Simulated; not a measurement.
# Al/BaSnO3/FeCo: conductance against the thickness of the layer, part 6 of 6

How fast does the current through Al/BaSnO3/FeCo fall with each added layer? The lower electrode is Al fcc(001) sqrt2 x sqrt2, the upper one FeCo B2(001) sqrt2 x sqrt2; the barrier is BaSnO3 perovskite(001) (SnO2 and BaO faces). In the first transport cell, after relaxation, the nearest pair of electrode and barrier is Al–O at 1.86 Å, along the normal, at the lower face and Co–O at 2.91 Å, along the normal, at the upper one. A cell of one octahedron a layer forbids their tilts. All share a net of side 4.19 Å, which strains the lower electrode by +3.7 %, the upper one by +4.3 % and the barrier by +0.0 %, against typed lattice constants near PBE's. The first steps treat the bulk electrodes alone.

PBE DFT, plane waves, PAW files (the session's first sound run).

So far, conductance g0 crystal 1 (G₀): step 6 (conductance on a fine mesh, atomic planes in the barrier 2 …) 2.17; step 7 (58 atoms, atomic planes in the barrier 4, gap between the …) 2.17.

## Step 11: The same cell, other settings, 58 atoms

This step: PBE DFT, plane waves, PAW files; ballistic transmission by layer matching between semi-infinite leads; changed: output.transmission.leads = null, output.transmission.kmesh = [4, 4].

System of this step: Al/BaSnO3/FeCo. The cell holds 58 atoms: 22 Al, 6 O, 2 Sn, 2 Ba, 14 Co and 12 Fe. Cell: a = 4.190 Å, b = 4.190 Å, c = 61.078 Å, α = 90.0°, β = 90.0°, γ = 90.0°. Regions: left electrode, 22 atoms (22 Al); barrier, 10 atoms (6 O, 2 Sn and 2 Ba); right electrode, 26 atoms (14 Co and 12 Fe). Vacuum lies along c.

This run repeats an earlier one, its twin (the spectrum run, 4 atomic planes between the electrodes), with two settings changed (output.transmission.kmesh, output.transmission.leads; files written aside). It is meant to test whether the mesh across the current is converged and whether the program finds a usable lead, or takes the one named. Where the input is shown as a difference, that is against the step before, not the twin.

File input.yaml:

```yaml
crystal:
  lattice:
    - [4.19, 0.0, 0.0]
    - [0.0, 4.19, 0.0]
    - [0.0, 0.0, 61.0781602291]
  atoms:
    - { symbol: Al, position: [0.0, 0.0, 0.1146072503] }
    - { symbol: Al, position: [0.5, 0.5, 0.1146072503] }
    - { symbol: Al, position: [0.5, 0.0, 0.1467702879] }
    - { symbol: Al, position: [0.0, 0.5, 0.1467702879] }
    - { symbol: Al, position: [0.0, 0.0, 0.1789333254] }
    - { symbol: Al, position: [0.5, 0.5, 0.1789333254] }
    - { symbol: Al, position: [0.5, 0.0, 0.2110963629] }
    - { symbol: Al, position: [0.0, 0.5, 0.2110963629] }
    - { symbol: Al, position: [0.0, 0.0, 0.2432594004] }
    - { symbol: Al, position: [0.5, 0.5, 0.2432594004] }
    - { symbol: Al, position: [0.5, 0.0, 0.2754224379] }
    - { symbol: Al, position: [0.0, 0.5, 0.2754224379] }
    - { symbol: Al, position: [0.0, 0.0, 0.3075854755] }
    - { symbol: Al, position: [0.5, 0.5, 0.3075854755] }
    - { symbol: Al, position: [0.5, 0.0, 0.339748513] }
    - { symbol: Al, position: [0.0, 0.5, 0.339748513] }
    - { symbol: Al, position: [0.0, 0.0, 0.3719115505] }
    - { symbol: Al, position: [0.5, 0.5, 0.3719115505] }
    - { symbol: Al, position: [0.5, 0.0, 0.404074588] }
    - { symbol: Al, position: [0.0, 0.5, 0.404074588] }
    - { symbol: Al, position: [0.0, 0.0, 0.4345650734] }
    - { symbol: Al, position: [0.5, 0.5, 0.4345650734] }
    - { symbol: O, position: [0.0, 0.0, 0.4650235035] }
    - { symbol: O, position: [0.5, 0.5, 0.4650235035] }
    - { symbol: Sn, position: [0.0, 0.5, 0.4698970461] }
    - { symbol: O, position: [0.0, 0.5, 0.5030914351] }
    - { symbol: Ba, position: [0.5, 0.0, 0.506056837] }
    - { symbol: O, position: [0.0, 0.0, 0.5364404663] }
    - { symbol: O, position: [0.5, 0.5, 0.5364404663] }
    - { symbol: Sn, position: [0.0, 0.5, 0.5395265198] }
    - { symbol: O, position: [0.0, 0.5, 0.5725529497] }
    - { symbol: Ba, position: [0.5, 0.0, 0.5736283508] }
    - { symbol: Co, position: [0.0, 0.5, 0.6201699271], spin: 1.7 }
    - { symbol: Co, position: [0.5, 0.0, 0.6226576803], spin: 1.7 }
    - { symbol: Fe, position: [0.5, 0.5, 0.6399547865], spin: 2.4 }
    - { symbol: Fe, position: [0.0, 0.0, 0.6399547865], spin: 2.4 }
    - { symbol: Co, position: [0.0, 0.5, 0.6622673286], spin: 1.7 }
    - { symbol: Co, position: [0.5, 0.0, 0.6622673286], spin: 1.7 }
    - { symbol: Fe, position: [0.5, 0.5, 0.6845798707], spin: 2.4 }
    - { symbol: Fe, position: [0.0, 0.0, 0.6845798707], spin: 2.4 }
    - { symbol: Co, position: [0.0, 0.5, 0.7068924128], spin: 1.7 }
    - { symbol: Co, position: [0.5, 0.0, 0.7068924128], spin: 1.7 }
    - { symbol: Fe, position: [0.5, 0.5, 0.7292049549], spin: 2.4 }
    - { symbol: Fe, position: [0.0, 0.0, 0.7292049549], spin: 2.4 }
    - { symbol: Co, position: [0.0, 0.5, 0.751517497], spin: 1.7 }
    - { symbol: Co, position: [0.5, 0.0, 0.751517497], spin: 1.7 }
    - { symbol: Fe, position: [0.5, 0.5, 0.7738300391], spin: 2.4 }
    - { symbol: Fe, position: [0.0, 0.0, 0.7738300391], spin: 2.4 }
    - { symbol: Co, position: [0.0, 0.5, 0.7961425812], spin: 1.7 }
    - { symbol: Co, position: [0.5, 0.0, 0.7961425812], spin: 1.7 }
    - { symbol: Fe, position: [0.5, 0.5, 0.8184551233], spin: 2.4 }
    - { symbol: Fe, position: [0.0, 0.0, 0.8184551233], spin: 2.4 }
    - { symbol: Co, position: [0.0, 0.5, 0.8407676654], spin: 1.7 }
    - { symbol: Co, position: [0.5, 0.0, 0.8407676654], spin: 1.7 }
    - { symbol: Fe, position: [0.5, 0.5, 0.8630802075], spin: 2.4 }
    - { symbol: Fe, position: [0.0, 0.0, 0.8630802075], spin: 2.4 }
    - { symbol: Co, position: [0.0, 0.5, 0.8853927497], spin: 1.7 }
    - { symbol: Co, position: [0.5, 0.0, 0.8853927497], spin: 1.7 }
magnetization:
  spin_polarized: true
kpoints:
  mp_grid: { grid: [6, 6, 1] }
scf:
  occupations: { method: fermi_dirac, width: 0.1 }
  max_iter: 150
hamiltonian:
  xc: pbe
output:
  transmission: { kmesh: [4, 4], e_range: [-2, 3], de: 0.1 }
  dos: { projected: true, e_range: [-6, 5], de: 0.05 }
  write_potential: true
  write_density: true
  volumetric_format: npy
```

Command:

```bash
$ dft run input.yaml --threads 8 --pin off --max-ram 40960MiB --backend cuda --events-out ev --progress --plain --runs-dir out
```

Numbers of over 12 decimals in the logs are rounded to 6 here.

What it wrote:

```text
[...]
Crystal: 58 atoms, lattice volume = 1072.294 Å³
Basis set: ecut = 420 eV, 20729 PW (Γ)
Bands: 380, of which v1, the nominal top of the filled ones, is band 290 counted from 1 (289 counted from 0)
Symmetry: 8 space group operations
[...]
k-points: 10 of 36
[...]
Starting moments: Σ|m| = 52.6 μB on 26 of 58 sites
[...]
SCF iter   1: F=—  HF=-164708.658351 eV  |F-HF|=—  |Δ(HF+E_count)|=         —  Δρ=5.90e-2 (↑3.66e-2 ↓5.90e-2)  dr2=4.90e2  dr2_m=1.25e1  M=58.585 μB ∫|m|=59.309 μB  β_m=0.30  ethr=3.10e-3  ⟨swp⟩=8.3  Hψ=35301  notcnv=0  defer=277
[...]
SCF iter   5: F=—  HF=-164709.603754 eV  |F-HF|=—  |Δ(HF+E_count)|=   8.55e-1  Δρ=5.00e-3 (↑5.00e-3 ↓3.54e-3)  dr2=6.51e-1  dr2_m=1.12e-1  M=58.044 μB ∫|m|=61.347 μB  β_m=0.42  ethr=3.10e-3  ⟨swp⟩=2.0  Hψ=11235  notcnv=0  defer=549
[...]
SCF 1 converged in 17 iterations: F = -164709.822280 eV  dr2 = 8.80e-8
[...]
SCF converged after 17 iterations
[...]
--- Transmission ---
  basis      : 149 plane waves across, 89 finite elements along
  points     : 6, standing for a mesh of 4 x 4
  on the GPU : 6 up, 6 down of these points
[...]
channels       : 3.687500e0 up, 3.687500e0 down
[...]
channels       : 1.937500e0 up, 2.687500e0 down
[...]
junction   : crystal 0 to crystal 1, 16.54 to 45.22 Å
    transmission   : 1.374160e-2 up, 2.406790e-4 down
[...]
junction   : crystal 0 to crystal 0, 16.54 to 75.65 Å
    transmission   : 5.622566e-11 up, 5.832948e-16 down
[...]
junction   : crystal 1 to crystal 0, 47.94 to 75.65 Å
    transmission   : 8.074978e-10 up, 1.023826e-11 down
[...]
junction   : crystal 1 to crystal 1, 47.94 to 106.30 Å
    transmission   : 1.574196e-10 up, 3.473266e-16 down
[...]
```

Elapsed: 38 s, on 1 × NVIDIA GB200 with 8 threads of Arm Neoverse V2, shared host; peak memory 5.6 GiB.

Residual by cycle:

cycle, log10 residual and a bar from the least value:
```
        1        2.7 ##############################
        2        1.7 ###########################
        4        1.8 ###########################
        5       -0.2 #####################
        7       -1.2 ##################
        8       -1.4 #################
       10       -3.4 ###########
       11       -4.3 ########
       13       -5.6 #####
       14       -5.6 ####
       16       -6.6 #
       17       -7.1
```

The run finished with changed settings (output.transmission.leads = null and output.transmission.kmesh = [4, 4]); it serves as a test.

The transmission at the Fermi level, both spins, is 0.0140 against 0.0534 in the twin: a change of -74 %, at 0.70 times the CPU time.

Side by side:

```csv
quantity,this run,sound run,difference
"transmission at the Fermi level, spin up",0.013742,0.014046,-3.0e-4
"transmission at the Fermi level, spin down",2.407e-4,0.039371,-0.0391
```

The two runs differ clearly in the transmission at the Fermi level, spin down: 2.4e-4 against 0.0394.

## Step 12: The same cell, other settings, 53 atoms

This step: PBE DFT, plane waves, PAW files; ballistic transmission by layer matching between semi-infinite leads; changed: output.transmission.e_range = [-0.1, 0.1], output.transmission.de = 0.035.

System of this step: Al/BaSnO3/FeCo. The cell holds 53 atoms: 22 Al, 3 O, 1 Sn, 1 Ba, 14 Co and 12 Fe. Cell: a = 4.190 Å, b = 4.190 Å, c = 56.893 Å, α = 90.0°, β = 90.0°, γ = 90.0°. Regions: left electrode, 22 atoms (22 Al); barrier, 5 atoms (3 O, 1 Sn and 1 Ba); right electrode, 26 atoms (14 Co and 12 Fe). Vacuum lies along c.

This run repeats an earlier one, its twin (the conductance run, 2 atomic planes between the electrodes), with two settings changed (output.transmission.e_range, output.transmission.de; files written aside). It is meant to test what the energy window and step decide. Where the input is shown as a difference, that is against the step before, not the twin.

File input.yaml:

```yaml
crystal:
  lattice:
    - [4.19, 0.0, 0.0]
    - [0.0, 4.19, 0.0]
    - [0.0, 0.0, 56.8932975945]
  atoms:
    - { symbol: Al, position: [0.0, 0.0, 0.12303734] }
    - { symbol: Al, position: [0.5, 0.5, 0.12303734] }
    - { symbol: Al, position: [0.5, 0.0, 0.1575661728] }
    - { symbol: Al, position: [0.0, 0.5, 0.1575661728] }
    - { symbol: Al, position: [0.0, 0.0, 0.1920950056] }
    - { symbol: Al, position: [0.5, 0.5, 0.1920950056] }
    - { symbol: Al, position: [0.5, 0.0, 0.2266238383] }
    - { symbol: Al, position: [0.0, 0.5, 0.2266238383] }
    - { symbol: Al, position: [0.0, 0.0, 0.2611526711] }
    - { symbol: Al, position: [0.5, 0.5, 0.2611526711] }
    - { symbol: Al, position: [0.5, 0.0, 0.2956815039] }
    - { symbol: Al, position: [0.0, 0.5, 0.2956815039] }
    - { symbol: Al, position: [0.0, 0.0, 0.3302103367] }
    - { symbol: Al, position: [0.5, 0.5, 0.3302103367] }
    - { symbol: Al, position: [0.5, 0.0, 0.3647391695] }
    - { symbol: Al, position: [0.0, 0.5, 0.3647391695] }
    - { symbol: Al, position: [0.0, 0.0, 0.3992680022] }
    - { symbol: Al, position: [0.5, 0.5, 0.3992680022] }
    - { symbol: Al, position: [0.5, 0.0, 0.433796835] }
    - { symbol: Al, position: [0.0, 0.5, 0.433796835] }
    - { symbol: Al, position: [0.0, 0.0, 0.4665300889] }
    - { symbol: Al, position: [0.5, 0.5, 0.4665300889] }
    - { symbol: O, position: [0.0, 0.0, 0.4992289295] }
    - { symbol: O, position: [0.5, 0.5, 0.4992289295] }
    - { symbol: Sn, position: [0.0, 0.5, 0.5044609521] }
    - { symbol: O, position: [0.0, 0.5, 0.54111151] }
    - { symbol: Ba, position: [0.5, 0.0, 0.5422660136] }
    - { symbol: Co, position: [0.0, 0.5, 0.5922310179], spin: 1.7 }
    - { symbol: Co, position: [0.5, 0.0, 0.594901761], spin: 1.7 }
    - { symbol: Fe, position: [0.5, 0.5, 0.613471179], spin: 2.4 }
    - { symbol: Fe, position: [0.0, 0.0, 0.613471179], spin: 2.4 }
    - { symbol: Co, position: [0.0, 0.5, 0.63742495], spin: 1.7 }
    - { symbol: Co, position: [0.5, 0.0, 0.63742495], spin: 1.7 }
    - { symbol: Fe, position: [0.5, 0.5, 0.661378721], spin: 2.4 }
    - { symbol: Fe, position: [0.0, 0.0, 0.661378721], spin: 2.4 }
    - { symbol: Co, position: [0.0, 0.5, 0.685332492], spin: 1.7 }
    - { symbol: Co, position: [0.5, 0.0, 0.685332492], spin: 1.7 }
    - { symbol: Fe, position: [0.5, 0.5, 0.709286263], spin: 2.4 }
    - { symbol: Fe, position: [0.0, 0.0, 0.709286263], spin: 2.4 }
    - { symbol: Co, position: [0.0, 0.5, 0.733240034], spin: 1.7 }
    - { symbol: Co, position: [0.5, 0.0, 0.733240034], spin: 1.7 }
    - { symbol: Fe, position: [0.5, 0.5, 0.757193805], spin: 2.4 }
    - { symbol: Fe, position: [0.0, 0.0, 0.757193805], spin: 2.4 }
    - { symbol: Co, position: [0.0, 0.5, 0.781147576], spin: 1.7 }
    - { symbol: Co, position: [0.5, 0.0, 0.781147576], spin: 1.7 }
    - { symbol: Fe, position: [0.5, 0.5, 0.805101347], spin: 2.4 }
    - { symbol: Fe, position: [0.0, 0.0, 0.805101347], spin: 2.4 }
    - { symbol: Co, position: [0.0, 0.5, 0.829055118], spin: 1.7 }
    - { symbol: Co, position: [0.5, 0.0, 0.829055118], spin: 1.7 }
    - { symbol: Fe, position: [0.5, 0.5, 0.853008889], spin: 2.4 }
    - { symbol: Fe, position: [0.0, 0.0, 0.853008889], spin: 2.4 }
    - { symbol: Co, position: [0.0, 0.5, 0.87696266], spin: 1.7 }
    - { symbol: Co, position: [0.5, 0.0, 0.87696266], spin: 1.7 }
magnetization:
  spin_polarized: true
kpoints:
  mp_grid: { grid: [6, 6, 1] }
scf:
  occupations: { method: fermi_dirac, width: 0.1 }
  max_iter: 150
hamiltonian:
  xc: pbe
output:
  transmission:
    kmesh: [18, 18]
    e_range: [-0.1, 0.1]
    de: 0.035
    leads: [[8, 10], [39, 43]]
```

What it wrote:

```text
[...]
Crystal: 53 atoms, lattice volume = 998.824 Å³
Basis set: ecut = 420 eV, 19315 PW (Γ)
Bands: 355, of which v1, the nominal top of the filled ones, is band 269 counted from 1 (268 counted from 0)
Symmetry: 8 space group operations
[...]
k-points: 10 of 36
[...]
Starting moments: Σ|m| = 52.6 μB on 26 of 53 sites
[...]
SCF iter   1: F=—  HF=-151024.277900 eV  |F-HF|=—  |Δ(HF+E_count)|=         —  Δρ=5.73e-2 (↑3.19e-2 ↓5.73e-2)  dr2=4.12e2  dr2_m=1.23e1  M=58.397 μB ∫|m|=59.133 μB  β_m=0.30  ethr=3.10e-3  ⟨swp⟩=8.2  Hψ=32685  notcnv=0  defer=250
[...]
SCF iter   5: F=—  HF=-151030.143244 eV  |F-HF|=—  |Δ(HF+E_count)|=   7.84e-1  Δρ=4.90e-3 (↑4.90e-3 ↓3.55e-3)  dr2=1.19e0  dr2_m=9.50e-2  M=57.900 μB ∫|m|=61.221 μB  β_m=0.43  ethr=3.10e-3  ⟨swp⟩=2.0  Hψ=11459  notcnv=0  defer=501
[...]
SCF 1 converged in 18 iterations: F = -151030.319219 eV  dr2 = 6.74e-8
[...]
SCF converged after 18 iterations
[...]
--- Transmission ---
  basis      : 149 plane waves across, 40 finite elements along
  points     : 55, standing for a mesh of 18 x 18
  on the GPU : 55 up, 55 down of these points
[...]
channels       : 3.416667e0 up, 3.416667e0 down
[...]
channels       : 2.194444e0 up, 2.120370e0 down
[...]
slowest decay  : 0.0574 /Å at (0.2778, 0.0000)
  junction   : crystal 0 to crystal 1, 16.54 to 41.03 Å
    transmission   : 4.187544e-2 up, 3.001405e-2 down
[...]
```

It took 39 s on 1 × NVIDIA GB200 with 8 threads; peak memory 2.1 GiB; 4.1 min of CPU time.

Numbers from this step:

```
free energy                                : -151030.3192 eV
Fermi energy                               : 8.252 eV
total moment                               : 57.63 μB
absolute moment                            : 61.42 μB
transmission at the Fermi level, spin up   : 0.04188
transmission at the Fermi level, spin down : 0.03001
potential step in the lower lead           : 28.8 meV
```

Each spin. The transmission, zone mean by energy, zero at the Fermi level:

```csv
energy (eV),"transmission, up","transmission, down"
-0.1000,0.0483,0.0069
-0.0650,0.0457,0.00696
-0.0300,0.0407,0.0146
0.0050,0.0419,0.0300
0.0400,0.052,0.0990
0.0750,0.0507,0.0493
```

Each spin. Table of open channels, zone mean by energy, zero at the Fermi level:

```csv
energy (eV),"lower lead, up","upper lead, up","lower lead, down","upper lead, down"
-0.1000,3.45,2.19,3.45,1.60
-0.0650,3.49,2.19,3.49,1.68
-0.0300,3.47,2.13,3.47,2.02
0.0050,3.42,2.19,3.42,2.12
0.0400,3.42,2.22,3.42,2.43
0.0750,3.42,2.22,3.42,2.60
```

Transmission over k1 and k2. At 0.0050 eV from the Fermi level, spin up.

Values, 12 rows by 16 columns, each cell a mean:
```
0.079 0.074 0.054 0.032 0.030 0.035 0.033 0.015 0.017 0.017 0.033 0.035 0.029 0.034 0.056 0.076
0.036 0.045 0.057 0.076 0.097 0.086 0.067 0.056 0.012 0.057 0.069 0.087 0.098 0.071 0.057 0.043
0.011 0.024 0.074 0.071 0.004 0.005 0.007 0.063 0.081 0.056 0.007 0.005 0.004 0.084 0.066 0.020
0.006 0.026 0.088 0.048 0.008 0.020 0.014 0.019 0.020 0.018 0.016 0.019 0.007 0.057 0.088 0.017
0.003 0.021 0.057 0.050 0.025 0.014 0.029 0.073 0.084 0.068 0.027 0.015 0.027 0.053 0.056 0.016
0.004 0.015 0.021 0.060 0.062 0.020 0.062 0.095 0.158 0.093 0.056 0.022 0.070 0.051 0.021 0.015
0.002 0.015 0.051 0.063 0.040 0.017 0.044 0.081 0.092 0.077 0.040 0.018 0.045 0.063 0.049 0.011
0.005 0.026 0.079 0.042 0.010 0.020 0.014 0.032 0.036 0.030 0.016 0.019 0.009 0.049 0.080 0.018
0.010 0.026 0.080 0.063 0.003 0.009 0.010 0.045 0.055 0.040 0.010 0.008 0.003 0.075 0.075 0.020
0.020 0.032 0.059 0.087 0.078 0.057 0.045 0.070 0.043 0.067 0.046 0.059 0.081 0.086 0.055 0.030
0.070 0.067 0.057 0.039 0.045 0.062 0.051 0.027 0.016 0.030 0.053 0.061 0.041 0.041 0.058 0.068
0.082 0.082 0.049 0.020 0.011 0.007 0.006 0.002 0.008 0.003 0.006 0.007 0.012 0.021 0.053 0.085
```
Columns: k1 (b1) from -0.5 to 0.444; rows upwards: k2 (b2) from -0.5 to 0.444.

Transmission over k1 and k2. At 0.0050 eV from the Fermi level, spin dn; zeros and values more than six decades under the largest are shown at that floor.

log10 of the mean of each cell. Values, 12 rows by 16 columns:
```
-1.0 -1.2 -1.8 -2.7 -2.7 -2.9 -3.2 -1.8 -1.6 -1.8 -3.2 -2.8 -2.7 -2.7 -1.8 -1.2
-1.9 -2.0 -2.4 -2.5 -2.7 -3.1 -3.8 -2.5 -1.7 -2.6 -3.8 -3.0 -2.6 -2.5 -2.4 -2.0
-2.9 -2.8 -2.5 -2.9 -3.4 -4.6 -1.7 -1.5 -2.3 -1.5 -1.8 -4.6 -3.3 -2.8 -2.5 -2.8
-3.1 -2.9 -2.9 -3.6 -4.8 -2.1 -0.5 -1.0 -2.0 -0.9 -0.5 -2.2 -4.7 -3.5 -2.8 -3.0
-1.9 -2.1 -2.7 -3.5 -1.3 -0.5 -0.8 -1.8 -2.5 -1.6 -0.7 -0.6 -1.4 -3.4 -2.7 -2.1
-1.8 -1.7 -1.6 -2.4 -1.7 -1.7 -2.2 -2.4 -2.7 -2.4 -2.1 -1.6 -1.8 -2.4 -1.6 -1.7
-1.7 -1.8 -2.5 -3.2 -1.3 -0.7 -1.0 -2.0 -2.5 -1.8 -0.9 -0.8 -1.4 -3.1 -2.4 -1.8
-2.8 -3.1 -3.5 -4.2 -1.9 -0.8 -0.4 -1.1 -2.2 -0.9 -0.4 -0.9 -2.0 -4.1 -3.4 -3.1
-2.9 -2.7 -2.5 -3.0 -3.7 -4.9 -1.4 -1.2 -2.0 -1.2 -1.5 -4.9 -3.6 -3.0 -2.5 -2.8
-2.6 -2.7 -2.6 -2.5 -2.9 -3.5 -4.3 -3.0 -2.3 -3.0 -4.2 -3.4 -2.9 -2.5 -2.6 -2.7
-1.2 -1.4 -2.0 -2.7 -2.5 -2.8 -3.3 -1.9 -1.5 -2.0 -3.3 -2.8 -2.6 -2.7 -1.9 -1.3
-0.9 -1.0 -1.7 -2.7 -2.9 -3.1 -2.6 -1.6 -1.9 -1.6 -2.7 -3.1 -2.9 -2.6 -1.6 -1.0
```
Columns: k1 (b1) from -0.5 to 0.444; rows upwards: k2 (b2) from -0.5 to 0.444.

The transmission at the Fermi level, both spins, is 0.0719 against 0.0713 in the twin: no change within 1 %, at 0.33 times the CPU time.

## Step 13: Results

| Quantity | Value |
| --- | --- |
| 1/G at 7.23 Å gap | 0.0565 Ω um² |
| 1/G at 15.6 Å gap | 0.174 Ω um² |
| decay constant β | 0.13 Å⁻¹ |

**Reading.** A fit of ln G against d gives β = 0.13 Å⁻¹, and step by step the slopes are 0.12 and 0.15 Å⁻¹. G changes little with thickness, so the layer is hardly a tunnel barrier here. A transmission of 0.053 across 11 Å is too high for tunnelling deep in a gap, so the spacer works as a low barrier at best. The program's largest error estimate on these conductances is 96 %, from the leads' potential steps, in the run that gave 1.1e13 S/m², so that value may be off by a large factor, and what is derived from it shares the doubt. In 3 of these 3 runs a lead's potential steps by more than 25 meV, which the program flags as too much. No spin-orbit coupling, phonons, disorder or image charges enter; the interfaces are ordered, one cell wide and lattice-matched by strain. Semilocal gaps are too small, which can bring a band edge of the barrier nearer to the Fermi level than it is.

[Logs are printed without paths, hosts, clocks, repeated set-up lines and the standing remarks that a program may print on its own settings, such as how far it seeks lower states.]

[Hosts, paths, dates, database ids (printed as entryN), source tags and the programs' standing remarks are cut or masked in the printed files.]
